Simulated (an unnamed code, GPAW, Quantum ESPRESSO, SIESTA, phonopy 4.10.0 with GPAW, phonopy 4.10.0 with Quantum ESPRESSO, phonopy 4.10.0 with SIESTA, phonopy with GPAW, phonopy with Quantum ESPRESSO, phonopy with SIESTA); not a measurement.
# LiSnH3 (Pm-3m): zone-centre modes from displaced atoms

Is this structure of LiSnH3 (Pm-3m) stable at the zone centre, and do the programs agree?

Main program and level: Quantum ESPRESSO 7.5; DFT LDA, scalar-relativistic, plane waves, JTH PAW pseudopotentials (first level).

The structure was built from a prototype and need not be the compound's stable phase.

**1. The structure**

The structure is cubic, space group Pm-3m (No. 221). The conventional cell has a = 4.802 Å, b = 4.802 Å, c = 4.802 Å, α = 90.00°, β = 90.00°, γ = 90.00°. Nearest to Li lie 12 H at 3.40 Å. Nearest to Sn lie 6 H at 2.40 Å. H has 2 Sn at 2.40 Å nearest. Farther neighbours are not listed.

As a file:

```cif
data_structure
_symmetry_space_group_name_H-M 'P 1'
_symmetry_Int_Tables_number 1
_cell_length_a 4.8020
_cell_length_b 4.8020
_cell_length_c 4.8020
_cell_angle_alpha 90.000
_cell_angle_beta 90.000
_cell_angle_gamma 90.000
_cell_volume 110.73
loop_
_atom_site_label
_atom_site_type_symbol
_atom_site_fract_x
_atom_site_fract_y
_atom_site_fract_z
_atom_site_occupancy
Li1 Li 0.00000 0.00000 0.00000 1
Sn2 Sn 0.50000 0.50000 0.50000 1
H3 H 0.50000 0.50000 0.00000 1
H4 H 0.50000 0.00000 0.50000 1
H5 H 0.00000 0.50000 0.50000 1
```

**2. A first look**

A cheap run with smearing and empty bands tells whether the crystal has a gap, which sets the smearing width and the k meshes later on.

This step: DFT LDA, scalar-relativistic, plane waves, PAW; PAW set soft_1 (unnamed code).

File input.yaml:

```yaml
crystal:
  lattice:
    - [4.802, 0.0, 0.0]
    - [0.0, 4.802, 0.0]
    - [0.0, 0.0, 4.802]
  atoms:
    - { symbol: Li, position: [0.0, 0.0, 0.0] }
    - { symbol: Sn, position: [0.5, 0.5, 0.5] }
    - { symbol: H, position: [0.5, 0.5, 0.0] }
    - { symbol: H, position: [0.5, 0.0, 0.5] }
    - { symbol: H, position: [0.0, 0.5, 0.5] }
kpoints:
  mp_grid: { grid: [4, 4, 4] }
hamiltonian:
  xc: lda
  pseudopotentials: { kind: paw, paw: { folder: soft_1 }, xc_functional: pbe }
scf:
  occupations: { method: gaussian, width: 0.1 }
output:
  forces: true
  stress: true
  eigenvalues: true
```

Launch:

```sh
> dft run input.yaml --threads 2 --pin off --max-ram 5120MiB --backend cpu --events-out ev --progress --plain --runs-dir out
```

Planned after this: relaxing the cell, Quantum ESPRESSO LDA; displaced cells, Quantum ESPRESSO LDA (own cell); from forces to phonons, Quantum ESPRESSO LDA (own cell); displaced cells, SIESTA LDA TZP; force constants by phonopy, SIESTA LDA TZP; the two compared: Quantum ESPRESSO LDA JTH PAW 50 (own cell) and SIESTA LDA TZP; displaced cells, GPAW LDA dzp; from forces to phonons, GPAW LDA dzp; the two compared: Quantum ESPRESSO LDA JTH PAW 50 (own cell) and GPAW LDA dzp; the ladder. Settings of the main run: X LDA, P JTH PAW, cutoff 50 Ry, smearing width 0.00735 Ry, 6×6×6 k-mesh, own relaxed cell on, 1×1×1 supercell, displacement 0.02 Å, n displaced cells 3.

Q: Predict the highest and lowest optical mode, Quantum ESPRESSO LDA JTH PAW 50 (own cell).

With Quantum ESPRESSO LDA the optical modes of LiSnH3 at the zone centre run from 562i to 388 cm⁻¹, so the structure is a saddle point at this level. Without the LO-TO term the highest polar mode is the transverse one. In the first level's cell, GPAW LDA dzp misses Quantum ESPRESSO LDA JTH PAW 50 by 16 %, and SIESTA LDA TZP, the farthest, misses it by 37 % of its largest frequency in size (root mean square). SIESTA LDA TZP and GPAW LDA dzp stand 32 % apart by the same measure.

```
highest and lowest optical mode, Quantum ESPRESSO LDA JTH PAW 50 (own cell) : 388 and -562 cm⁻¹
highest and lowest optical mode, SIESTA LDA TZP                             : 365 and -243 cm⁻¹
highest and lowest optical mode, GPAW LDA dzp                               : 432 and -499 cm⁻¹
highest optical zone-centre mode (no LO-TO term) (first level)              : 387.7 cm⁻¹
```

Imaginary modes count as negative numbers here; near zero a small change of the force constants moves a frequency far, so these shares overstate differences in soft modes and another measure could rank the levels otherwise. The forces of GPAW LDA dzp don't sum to zero, a ripple of the grid, which takes part in the differences above. Every level has imaginary modes at the zone centre, so this structure is a saddle point. No LO-TO term was added to the displaced-cell results, so polar modes near Γ lack their splitting. These are harmonic frequencies at zero temperature: anharmonic shifts and linewidths and thermal expansion are left out. The unnamed code's run uses PAW files made for PBE under another functional. The structure is a hypothetical one, built on a prototype. The electrons are smeared by 0.1 eV in the forces, which acts like an electron temperature; in a metal or semimetal, modes can move by several per cent with it and with the k mesh.

Measured cost (LDA, LiSnH3, 5 atoms), on shared hosts:

| program | run | k-mesh | cutoff | basis | supercell | hardware | wall time |
| --- | --- | --- | --- | --- | --- | --- | --- |
| unnamed code | SCF | 4×4×4 | 420 eV | – | – | 2 threads of Arm Neoverse V1 | 0.81 s |

[Host names and launcher messages were left out of these logs when they were recorded.]

[Logs are printed without paths, hosts, clocks, repeated set-up lines and the standing remarks that a program may print on its own settings, such as how far it seeks lower states.]

[Hosts, paths, dates, database ids (printed as entryN), source tags and the programs' standing remarks are cut or masked in the printed files.]
